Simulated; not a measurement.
# What other settings do to the phonons of CdAgCl3 (model cell, started as cubic perovskite with Cd in the octahedra)

Which inputs matter for the phonons of CdAgCl3 (model cell, started as cubic perovskite with Cd in the octahedra), and which break the run?

Program: an electronic-structure code. Level of theory: DFT PBEsol, scalar-relativistic, plane waves, PAW. Results are calculated unless marked as measured.

The structure was built from a prototype and need not be the compound's stable phase.

**1. Starting point**

The structure is cubic, space group Pm-3m (No. 221). Conventional cell: a = 5.059 Å, b = 5.059 Å, c = 5.059 Å, α = 90.00°, β = 90.00°, γ = 90.00°. Nearest to Ag lie 12 Cl at 3.58 Å. Nearest to Cd lie 6 Cl at 2.53 Å. Nearest to Cl lie 2 Cd at 2.53 Å. Farther neighbours and most contacts between anions are not listed.

**2. Linear response at the zone centre**

The cell comes from relaxations at this level that are not shown. The zone centre comes first: it holds the modes that light can see, as far as symmetry allows. The response to a homogeneous field gives the Born charges and the dielectric tensor.

File input.yaml:

```yaml
crystal:
  lattice:
    - [5.0585249677, 0.0, 0.0]
    - [0.0, 5.0585249677, 0.0]
    - [0.0, 0.0, 5.0585249677]
  atoms:
    - { symbol: Ag, position: [0.0, 0.0, 0.0] }
    - { symbol: Cd, position: [0.5, 0.5, 0.5] }
    - { symbol: Cl, position: [0.5, 0.5, 0.0] }
    - { symbol: Cl, position: [0.5, 0.0, 0.5] }
    - { symbol: Cl, position: [0.0, 0.5, 0.5] }
kpoints:
  mp_grid: { grid: [6, 6, 6] }
hamiltonian:
  xc: pbesol
scf:
  occupations: { method: fixed }
output:
  eigenvalues: true
phonons:
  method: dfpt
  dielectric: true
  rigid_motions: translations
```

Command:

```console
$ dft run input.yaml --threads 8 --pin off --max-ram 14336MiB --backend cpu --events-out ev --progress --plain --runs-dir out
```

Numbers of over 12 decimals in the logs are rounded to 6 here.

Log:

```text
Engine: dft, aarch64-unknown-linux-gnu
Pseudopotentials: kind: paw
Pseudopotential: Ag, paw, valence charge 19, recommended cutoff 420 eV (normal), Ag.paw
Pseudopotential: Cd, paw, valence charge 20, recommended cutoff 420 eV (normal), Cd.paw
Pseudopotential: Cl, paw, valence charge 7, recommended cutoff 420 eV (normal), Cl.paw
Functional definition: PBEsol
  exchange = pbesol_x
  correlation = pbesol_c
Crystal: 5 atoms, lattice volume = 129.441 Å³
Basis set: ecut = 420 eV, 2517 PW (Γ), exchange–correlation on 72×72×72 points (8 copies of the dense FFT grid, shifted against one another)
Bands: 36, of which v1, the nominal top of the filled ones, is band 30 counted from 1 (29 counted from 0)
Symmetry: 48 space group operations
k-points: 80 of 216 (irreducible under 2 space group operations, time reversal used)
Non-local potential: Ag, projectors of the file, l = 0: 3, l = 1: 2, l = 2: 2, l = 3: 1
Non-local potential: Cd, projectors of the file, l = 0: 3, l = 1: 2, l = 2: 2, l = 3: 1
Non-local potential: Cl, projectors of the file, l = 0: 2, l = 1: 2, l = 2: 2
PAW form: soft (Blöchl's): semilocal exchange-correlation on the pseudo side does not see the compensation charge
PAW frozen core: Ag, regenerated for the run's functional, and the local potential with it (the file was generated under x = pbe(κ = 0.804, μ = 0.219515), c = pbe(β = 0.066725))
PAW frozen core: Cd, regenerated for the run's functional, and the local potential with it (the file was generated under x = pbe(κ = 0.804, μ = 0.219515), c = pbe(β = 0.066725))
PAW frozen core: Cl, regenerated for the run's functional, and the local potential with it (the file was generated under x = pbe(κ = 0.804, μ = 0.219515), c = pbe(β = 0.066725))
PAW one-centre angular grid: Ag, 590 points (default); XC on 64 Gauss nodes
PAW one-centre angular grid: Cd, 590 points (default); XC on 64 Gauss nodes
PAW one-centre angular grid: Cl, 110 points (default); XC on 64 Gauss nodes
Initial density: superposition of atomic densities (neutral atoms: chi_scale 0, normalization atom), corrected by the library's trained network
Initial wavefunctions: pseudopotential atomic-orbital guess
Functional: x = pbesol(κ = 0.804, μ = 0.123457), c = pbesol(β = 0.046)
SCF iter   1: F=—  HF=-18890.973289 eV  |F-HF|=—  |Δ(HF+E_count)|=         —  Δρ=5.07e-3  dr2=4.12e-2  ethr=1.77e-3  ⟨swp⟩=4.6  Hψ=9827  notcnv=0  defer=286
preconditioner: auto → Resta (q_TF=auto, 2.400 Å⁻¹)  ε∞=5.2  [insulator: Δε(μ)=1.115 eV  Ē_g=10.539 eV  n_scr=26 (ndim 8)  ℏωp=21.6 eV  f_vac=0.057  ε∞_Penn≈5.2]
SCF iter   2: F=—  HF=-18890.962742 eV  |F-HF|=—  |Δ(HF+E_count)|=   1.05e-2  Δρ=2.03e-3  dr2=7.21e-3  ethr=6.86e-5  ⟨swp⟩=2.0  Hψ=4562  notcnv=0  defer=310
SCF iter   3: F=—  HF=-18890.960886 eV  |F-HF|=—  |Δ(HF+E_count)|=   1.86e-3  Δρ=5.99e-4  dr2=6.77e-4  ethr=1.20e-5  ⟨swp⟩=2.0  Hψ=4602  notcnv=0  defer=312
SCF iter   4: F=—  HF=-18890.960833 eV  |F-HF|=—  |Δ(HF+E_count)|=   5.27e-5  Δρ=2.35e-4  dr2=8.32e-5  ethr=1.13e-6  ⟨swp⟩=2.0  Hψ=3517  notcnv=0  defer=259
SCF iter   5: F=—  HF=-18890.960848 eV  |F-HF|=—  |Δ(HF+E_count)|=   1.48e-5  Δρ=4.68e-5  dr2=2.87e-6  ethr=1.39e-7  ⟨swp⟩=2.0  Hψ=4245  notcnv=0  defer=113
SCF iter   6: F=—  HF=-18890.960849 eV  |F-HF|=—  |Δ(HF+E_count)|=   7.38e-7  Δρ=2.09e-5  dr2=4.88e-7  ethr=4.78e-9  ⟨swp⟩=2.0  Hψ=4937  notcnv=0  defer=101
SCF iter   7: F=—  HF=-18890.960848 eV  |F-HF|=—  |Δ(HF+E_count)|=   6.54e-8  Δρ=4.54e-6  dr2=2.99e-8  ethr=8.14e-10  ⟨swp⟩=2.1  Hψ=4723  notcnv=0  defer=101
SCF iter   8: F=—  HF=-18890.960848 eV  |F-HF|=—  |Δ(HF+E_count)|=   1.68e-8  Δρ=1.02e-6  dr2=1.02e-9  ethr=4.99e-11  ⟨swp⟩=2.0  Hψ=4311  notcnv=0  defer=101
SCF iter   9: F=-18890.960848 eV  HF=-18890.960848 eV  |F-HF|=5.46e-11  |Δ(HF+E_count)|=   1.02e-9  Δρ=2.47e-7  dr2=7.36e-11  ethr=1.00e-12  ⟨swp⟩=13.0  Hψ=16872  notcnv=0
SCF 1 converged in 9 iterations: F = -18890.960848 eV  dr2 = 7.36e-11
  greatest PAW one-centre occupation: 1.000 electrons in one spin orbital (limit 2), on the Ag atom at site 0 (counted from 0), in its partial waves of l = 0
DFPT response loops at Γ: preconditioner auto → Resta (q_TF=auto, 2.400 Å⁻¹)  ε∞=7.3 (no band partly filled); β = 1.00, the filter's whole step (`scf.mixing.beta` (0.50) is not read by the response loops at its default; to damp them type it under 1.00, their step now; it binds the ground state too); Broyden in place of MSR1
── the response to a field inside a basis, on 6×6×6 k-points: an SCF that follows is theirs, and a resumed run solves both again ──
Bands: 31, of which v1, the nominal top of the filled ones, is band 30 counted from 1 (29 counted from 0)
k-points: 10 of 216
Initial density: handed on by an earlier stage of this run
Initial wavefunctions: pseudopotential atomic-orbital guess (no wavefunctions were taken with the density)
Eigensolver: Dense (10 Hₖ)
SCF iter   1: F=—  HF=-18890.923820 eV  |F-HF|=—  |Δ(HF+E_count)|=         —  Δρ=2.64e-4  dr2=1.44e-5  ethr=1.00e-1
preconditioner: auto → Resta (q_TF=auto, 2.400 Å⁻¹)  ε∞=10.6  [insulator: Δε(μ)=1.578 eV  Ē_g=6.999 eV  n_scr=26 (ndim 8)  ℏωp=21.6 eV  f_vac=0.057  ε∞_Penn≈10.6]
SCF iter   2: F=—  HF=-18890.923833 eV  |F-HF|=—  |Δ(HF+E_count)|=   1.26e-5  Δρ=1.40e-4  dr2=4.62e-6  ethr=2.40e-8
SCF iter   3: F=—  HF=-18890.923838 eV  |F-HF|=—  |Δ(HF+E_count)|=   5.46e-6  Δρ=1.74e-5  dr2=1.71e-7  ethr=7.71e-9
SCF iter   4: F=-18890.923838 eV  HF=-18890.923838 eV  |F-HF|=1.36e-8  |Δ(HF+E_count)|=   1.31e-8  Δρ=3.81e-6  dr2=2.25e-8  ethr=2.85e-10
SCF 1 converged in 4 iterations: F = -18890.923838 eV  dr2 = 2.25e-8
DFPT response loops at Γ: preconditioner auto → Resta (q_TF=auto, 2.400 Å⁻¹)  ε∞=6.2 (no band partly filled); β = 1.00, the filter's whole step (`scf.mixing.beta` (0.50) is not read by the response loops at its default; to damp them type it under 1.00, their step now; it binds the ground state too); Broyden in place of MSR1
SCF converged after 9 iterations
Free energy (F): -18890.960848 eV
Harris-Foulkes:  -18890.960848 eV  (|F-HF|=5.46e-11)
Internal energy: -18890.960848 eV  (E = F + TS)
E sigma→0 (E₀):  -18890.960848 eV
Fermi energy:    4.457433 eV
--- Per-component energies (eV) ---
  E_band       = -1006.738910
  E_kinetic    = 1514.097653
  E_local      = -8257.483468  (includes V_loc(G=0)·N_el)
  E_nonlocal   = 214.090340
  E_hartree    = 3643.578687
  E_xc         = -671.265432
  E_vxc        = -811.677781  (∫ρ·V_xc dr)
  E_paw        = -9780.526138  (= ΣΔE_a)
  E_vpaw       = -952.923097  (= ΣTr[D̂ρ^β])
  E_aug_tail   = 0.000598  (compensation charges beyond the density's cutoff)
  E_ewald      = -5554.353083
  E_core_change = 0.899995  (= ΣΔE_core)
  E_smearing   = -0.000000  (= −TS)
  E_closure    = -0.000000  (closes the sum)
  Σ components = -18890.960848   (vs F -18890.960848, Δ=0.00e0)
--- Band table (eV; the first three rows and the last of 80) ---
  k-point 0: bands = [... 26 lower, 3.2720, 3.3914, 3.3914, 3.3914, 5.5780, 6.3164, 12.5729, 12.5729, ... 2 higher]
  k-point 1: bands = [... 26 lower, 3.2675, 3.3085, 3.4050, 3.4050, 5.9409, 6.8926, 11.4883, 12.3735, ... 2 higher]
  k-point 2: bands = [... 26 lower, 3.1580, 3.3689, 3.5063, 3.5063, 6.6668, 8.2456, 10.2265, 11.8653, ... 2 higher]
  k-point 79: bands = [... 26 lower, 3.9810, 3.9810, 4.4574, 4.4574, 6.0540, 10.7709, 10.7709, 10.7709, ... 2 higher]
--- Phonons (Γ-DFPT): 4 representative perturbations + reference, on 80 of 216 k-points (Σ response iterations 12) ---
  k mesh reduced under 2 symmetry operations, with k and −k counted as one. Each operation leaves every solved perturbation unchanged. A smaller set is not considered because the run solves the response to a homogeneous field
  ASR residual: 1.454e-4 → 0.000e0 eV/Å²; symmetrization residual: 2.451e-5 eV/Å²
  ASR residual per site (eV/Å²): 1.45e-4 2.42e-5 7.91e-5 7.91e-5 7.91e-5
  Γ frequencies (cm⁻¹): -94.62 -94.62 -94.62 -86.85 -86.85 -86.85 0.00 0.00 0.00 51.13 51.13 51.13 292.66 292.66 292.66
  ε∞ (high-frequency dielectric tensor):
        4.129578    -0.000000    -0.000000
       -0.000000     4.129578     0.000000
       -0.000000     0.000000     4.129578
  softest optical mode at Γ: -94.62 cm⁻¹; the repairs (sum rule, projections) moved no ω² at Γ by more than (1.85 cm⁻¹)²
  Born effective charges Z* (e; rows j = field, columns β = displacement):
    site 0:
         1.74497    0.00000    0.00000
        -0.00000    1.74497    0.00000
         0.00000    0.00000    1.74497
    site 1:
         2.58650    0.00000    0.00000
        -0.00000    2.58650    0.00000
        -0.00000    0.00000    2.58650
    site 2:
        -1.11417    0.00000    0.00000
        -0.00000   -1.11417    0.00000
        -0.00000    0.00000   -2.10313
    site 3:
        -1.11417    0.00000    0.00000
         0.00000   -2.10313    0.00000
        -0.00000    0.00000   -1.11417
    site 4:
        -2.10313   -0.00000    0.00000
        -0.00000   -1.11417    0.00000
        -0.00000    0.00000   -1.11417
  Z* charge neutrality: 3.760e-3 e pre-enforcement
  solved inside a basis spanned on kpoints, on 6×6×6 k-points, its susceptibility summed on 10×10×10: ε∞ is read to err by 1.1e-2, Z* by 2.3e-2 e (field_mesh: kpoints solves on kpoints); Z* is corrected for what the basis lacks
  optical modes at Γ without the LO–TO term, one row a degenerate level:
      ω (cm⁻¹)  modes    IR ((D/Å)²/amu)
        -94.62      3             8.2918
        -86.85      3             0.0000
         51.13      3             1.6946
        292.66      3             9.5694
  optical modes at Γ + LO–TO along q̂ = [1.0000, 0.0000, 0.0000]:
      ω (cm⁻¹)  modes    IR ((D/Å)²/amu)
        -94.62      2             5.5278
        -86.85      3             0.0000
        -46.27      1             0.7392
         51.13      2             1.1297
         85.32      1             1.6999
        292.66      2             6.3796
        316.52      1             4.0795
  optical modes at Γ + LO–TO along q̂ = [0.0000, 1.0000, 0.0000]:
      ω (cm⁻¹)  modes    IR ((D/Å)²/amu)
        -94.62      2             5.5278
        -86.85      3             0.0000
        -46.27      1             0.7392
         51.13      2             1.1297
         85.32      1             1.6999
        292.66      2             6.3796
        316.52      1             4.0795
  optical modes at Γ + LO–TO along q̂ = [0.0000, 0.0000, 1.0000]:
      ω (cm⁻¹)  modes    IR ((D/Å)²/amu)
        -94.62      2             5.5278
        -86.85      3             0.0000
        -46.27      1             0.7392
         51.13      2             1.1297
         85.32      1             1.6999
        292.66      2             6.3796
        316.52      1             4.0795
```

Wall time 32 s (8 threads of Arm Neoverse V2, shared host); peak memory 1.7 GiB.

This step gave:

```
gap on the k-mesh                                       : 1.121 eV
volume per atom                                         : 25.89 Å³
sum-rule residual before enforcement                    : 1.45e-4 eV/Å²
miss of the charge sum rule                             : 0.003760 e
estimated error of the dielectric tensor                : 0.01141
estimated error of the Born charges                     : 0.02276 e
point group                                             : m-3m
highest optical mode at the zone centre (no LO-TO term) : 292.7 cm⁻¹
lowest optical zone-centre mode                         : -94.62 cm⁻¹
mean high-frequency dielectric constant                 : 4.130
largest Born charge (third of the trace)                : 2.587 e
top of the zone-centre spectrum with the field          : 316.5 cm⁻¹
```

Without the LO-TO term. Patterns of degenerate modes are one choice out of their space. The modes at Γ (shares of kinetic energy by element, %) (negative means imaginary):

| mode | frequency (cm⁻¹) | symmetry | Ag % | Cd % | Cl % |
| --- | --- | --- | --- | --- | --- |
| 1 | -94.6 | T1u | 46 | 0 | 54 |
| 2 | -94.6 | T1u | 46 | 0 | 54 |
| 3 | -94.6 | T1u | 46 | 0 | 54 |
| 4 | -86.8 | T2u | 0 | 0 | 100 |
| 5 | -86.8 | T2u | 0 | 0 | 100 |
| 6 | -86.8 | T2u | 0 | 0 | 100 |
| 7 | 0.0 | acoustic | 33 | 34 | 33 |
| 8 | 0.0 | acoustic | 33 | 34 | 33 |
| 9 | 0.0 | acoustic | 33 | 34 | 33 |
| 10 | 51.1 | T1u | 21 | 52 | 27 |
| 11 | 51.1 | T1u | 21 | 52 | 27 |
| 12 | 51.1 | T1u | 21 | 52 | 27 |
| 13 | 292.7 | T1u | 0 | 14 | 86 |
| 14 | 292.7 | T1u | 0 | 14 | 86 |
| 15 | 292.7 | T1u | 0 | 14 | 86 |

Displacements in mode 1 (-94.6 cm⁻¹), the largest set to 1:
```
Ag1  0.00  0.18  0.76
Cd2  0.00  0.00 -0.02
Cl3  0.00 -0.23 -0.25
Cl4  0.00 -0.06 -1.00
Cl5  0.00 -0.23 -1.00
```

Displacements in mode 5 (-86.8 cm⁻¹), the largest set to 1:
```
Ag1  0.00  0.00  0.00
Cd2  0.00  0.00  0.00
Cl3 -0.21  1.00  0.00
Cl4  0.21  0.00 -0.63
Cl5  0.00 -1.00  0.63
```

Before it was imposed, the acoustic sum rule was missed by 1.5e-4 eV/Å² and the charge sum rule by 0.0038 e. Small misses are needed for a sound result but don't prove that mesh and cutoff are converged. The lowest optical mode is imaginary, 94.6i cm⁻¹, so the energy falls along it.

**3. Phonons on a q mesh**

Stability and thermal properties need the whole zone. Linear response on a 2×2×2 q mesh gives force constants as far as a supercell of that size would, and the tensors from the zone-centre run are typed in so that the long-range dipole term is interpolated apart.

input.yaml, the sections that differ from step 2:

```yaml
phonons:
  method: dfpt
  qmesh: [2, 2, 2]
  temperatures: { t_max: 1000, t_step: 50 }
  qpath:
    path:
      - [[0.0, 0.0, 0.0], [0.0, 0.5, 0.0], [0.5, 0.5, 0.0], [0.0, 0.0, 0.0], [0.5, 0.5, 0.5], [0.0, 0.5, 0.0]]
      - [[0.5, 0.5, 0.5], [0.5, 0.5, 0.0]]
    npoints: 10
  non_analytic_term:
    high_frequency_dielectric_tensor: [[4.1296, 0.0, 0.0], [0.0, 4.1296, 0.0], [0.0, 0.0, 4.1296]]
    born_effective_charges:
      - { species: Ag, tensor: [[1.745, 0.0, 0.0], [0.0, 1.745, 0.0], [0.0, 0.0, 1.745]] }
      - { species: Cd, tensor: [[2.5865, 0.0, 0.0], [0.0, 2.5865, 0.0], [0.0, 0.0, 2.5865]] }
      - { species: Cl, tensor: [[-1.1142, 0.0, 0.0], [0.0, -1.1142, 0.0], [0.0, 0.0, -2.1031]] }
      - { species: Cl, tensor: [[-1.1142, 0.0, 0.0], [0.0, -2.1031, 0.0], [0.0, 0.0, -1.1142]] }
      - { species: Cl, tensor: [[-2.1031, 0.0, 0.0], [0.0, -1.1142, 0.0], [0.0, 0.0, -1.1142]] }
    source: "zone-centre run at this cell"
# crystal, kpoints, hamiltonian, scf, output: as in step 2
```

Log:

```text
[...]
Crystal: 5 atoms, lattice volume = 129.441 Å³
Basis set: ecut = 420 eV, 2517 PW (Γ), exchange–correlation on 72×72×72 points (8 copies of the dense FFT grid, shifted against one another)
Bands: 36, of which v1, the nominal top of the filled ones, is band 30 counted from 1 (29 counted from 0)
Symmetry: 48 space group operations
k-points: 20 of 216
[...]
SCF iter   1: F=—  HF=-18890.973292 eV  |F-HF|=—  |Δ(HF+E_count)|=         —  Δρ=5.07e-3  dr2=4.12e-2  ethr=1.77e-3  ⟨swp⟩=4.6  Hψ=2449  notcnv=0  defer=70
[...]
SCF iter  10: F=-18890.960848 eV  HF=-18890.960848 eV  |F-HF|=3.64e-12  |Δ(HF+E_count)|=  8.37e-11  Δρ=4.98e-8  dr2=4.28e-12  ethr=1.00e-12  ⟨swp⟩=12.2  Hψ=3836  notcnv=0
SCF 1 converged in 10 iterations: F = -18890.960848 eV  dr2 = 4.28e-12
[...]
NSCF: frozen V_eff on 20 k-points
[...]
DFPT response loops at q = (0, 0, 0) (fractional): preconditioner auto → Resta (q_TF=auto, 2.400 Å⁻¹)  ε∞=7.3 (no band partly filled); β = 1.00, the filter's whole step (`scf.mixing.beta` (0.50) is not read by the response loops at its default; to damp them type it under 1.00, their step now; it binds the ground state too); Broyden in place of MSR1
[...]
SCF converged after 10 iterations
Free energy (F): -18890.960848 eV
[...]
Internal energy: -18890.960848 eV  (E = F + TS)
E sigma→0 (E₀):  -18890.960848 eV
Fermi energy:    4.457435 eV
[...]
--- Band table (eV; the first three rows and the last of 20) ---
  k-point 0: bands = [... 26 lower, 3.2720, 3.3914, 3.3914, 3.3914, 5.5780, 6.3164, 12.5729, 12.5729, ... 2 higher]
  k-point 1: bands = [... 26 lower, 3.2675, 3.3085, 3.4050, 3.4050, 5.9409, 6.8926, 11.4883, 12.3735, ... 2 higher]
  k-point 2: bands = [... 26 lower, 3.1580, 3.3689, 3.5063, 3.5063, 6.6668, 8.2456, 10.2265, 11.8653, ... 2 higher]
  k-point 19: bands = [... 26 lower, 3.9810, 3.9810, 4.4574, 4.4574, 6.0540, 10.7709, 10.7709, 10.7709, ... 2 higher]
--- Phonons (Γ-DFPT): 4 representative perturbations + reference (Σ response iterations 12) ---
  ASR residual: 4.514e-5 → 0.000e0 eV/Å²; symmetrization residual: 1.368e-5 eV/Å²
  ASR residual per site (eV/Å²): 4.12e-5 4.51e-5 1.80e-5 1.80e-5 1.80e-5
[...]
--- Phonons (arbitrary-q DFPT): 4 irreducible q on the 2×2×2 mesh ---
  q = [0.0000, 0.0000, 0.0000] (star 1, of the zone-centre solve; hermiticity 2.93e-6, symmetrization 4.27e-12): -94.62 -94.62 -94.62 -86.85 -86.85 -86.85 -0.00 -0.00 0.00 51.13 51.13 51.13 292.66 292.66 292.66
  q = [0.0000, 0.0000, -0.5000] (star 3, 9 solved perturbations in 504 linear systems a pass and spin channel, the states on 64 of 216 k-point pairs; hermiticity 2.47e-6, symmetrization 4.14e-12): -86.84 -86.84 -81.79 -79.87 -79.87 -28.81 16.98 16.98 46.81 46.81 69.36 145.88 288.47 292.50 292.50
[...]
sum rule: each row above includes the acoustic sum rule's correction from the zone centre's row sums; it moved no ω² by more than (0.37 cm⁻¹)²
  mesh force constants: q→R imaginary residual 4.13e-18; ASR residual 4.514e-5 → 0.000e0 eV/Å²; symmetrization residual 7.994e-15 eV/Å²
  interpolated dispersion: 63 rows × 15 modes
  density of states and harmonic sums: on the 12×12×12 q-mesh, interpolated from the force constants of a 2×2×2 supercell (with the dipole–dipole term of supplied tensors)
  largest difference from the sums on the solved wave vectors: F 7.91e-3 eV, S 3.50e-5 and C_V 2.55e-5 eV/K
  zero-point energy: 0.081868 eV/cell   skipped modes (ω ≤ 0): 514, of them read as no rigid motion or as one in doubt: 511 (6.076e0 modes/cell left out, lowest -126.08 cm⁻¹)   left out of the sums: 4.05e-1 of the cell's modes: C_V's classical limit lies that fraction below 3 k_B per atom; for a crystal, a wire or a layer, F and S can be off by more, and a phonons.interpolated_qmesh denser along its periods is the remedy for the sampling
```

Elapsed: 69 s, on 8 threads; peak memory 1.2 GiB; 8.7 min of CPU time.

This step gave:

```yaml
sum_rule_residual_before_enforcement: 4.51e-5 eV/Å²
lowest_frequency_on_the_path: -126.1 cm⁻¹
highest_frequency_on_the_path_or_at_a_solved_wavevector: 336.0 cm⁻¹
lowest_mode_on_the_q_mesh_acoustic_modes_at_gamma_apart: -126.1 cm⁻¹
```

Frequencies (cm⁻¹) solved at each irreducible wavevector; negative means imaginary. Frequencies by wavevector, by row:

| q in reciprocal lattice units | star | mode 1 | mode 2 | mode 3 | mode 4 | mode 13 | mode 14 | mode 15 |
| --- | --- | --- | --- | --- | --- | --- | --- | --- |
| 0 0 0 | 1 | -94.6 | -94.6 | -94.6 | -86.8 | 292.7 | 292.7 | 292.7 |
| 0 0 -0.5 | 3 | -86.8 | -86.8 | -81.8 | -79.9 | 288.5 | 292.5 | 292.5 |
| 0 -0.5 -0.5 | 3 | -125.8 | -89.4 | -89.4 | -68 | 198.8 | 292.8 | 315.5 |
| -0.5 -0.5 -0.5 | 1 | -126.1 | -126.1 | -126.1 | -79.2 | 198.1 | 198.1 | 336 |

Symmetry leaves 4 wavevectors to solve. The lowest mode among them, the acoustic zeros apart, lies at q = (-0.5, -0.5, -0.5) and is imaginary, 126.1i cm⁻¹, so the energy falls along it.

(Continued in part 2 of 2.)

[Logs are printed without paths, hosts, clocks, repeated set-up lines and the standing remarks that a program may print on its own settings, such as how far it seeks lower states.]

[Hosts, paths, dates, database ids (printed as entryN), source tags and the programs' standing remarks are cut or masked in the printed files.]
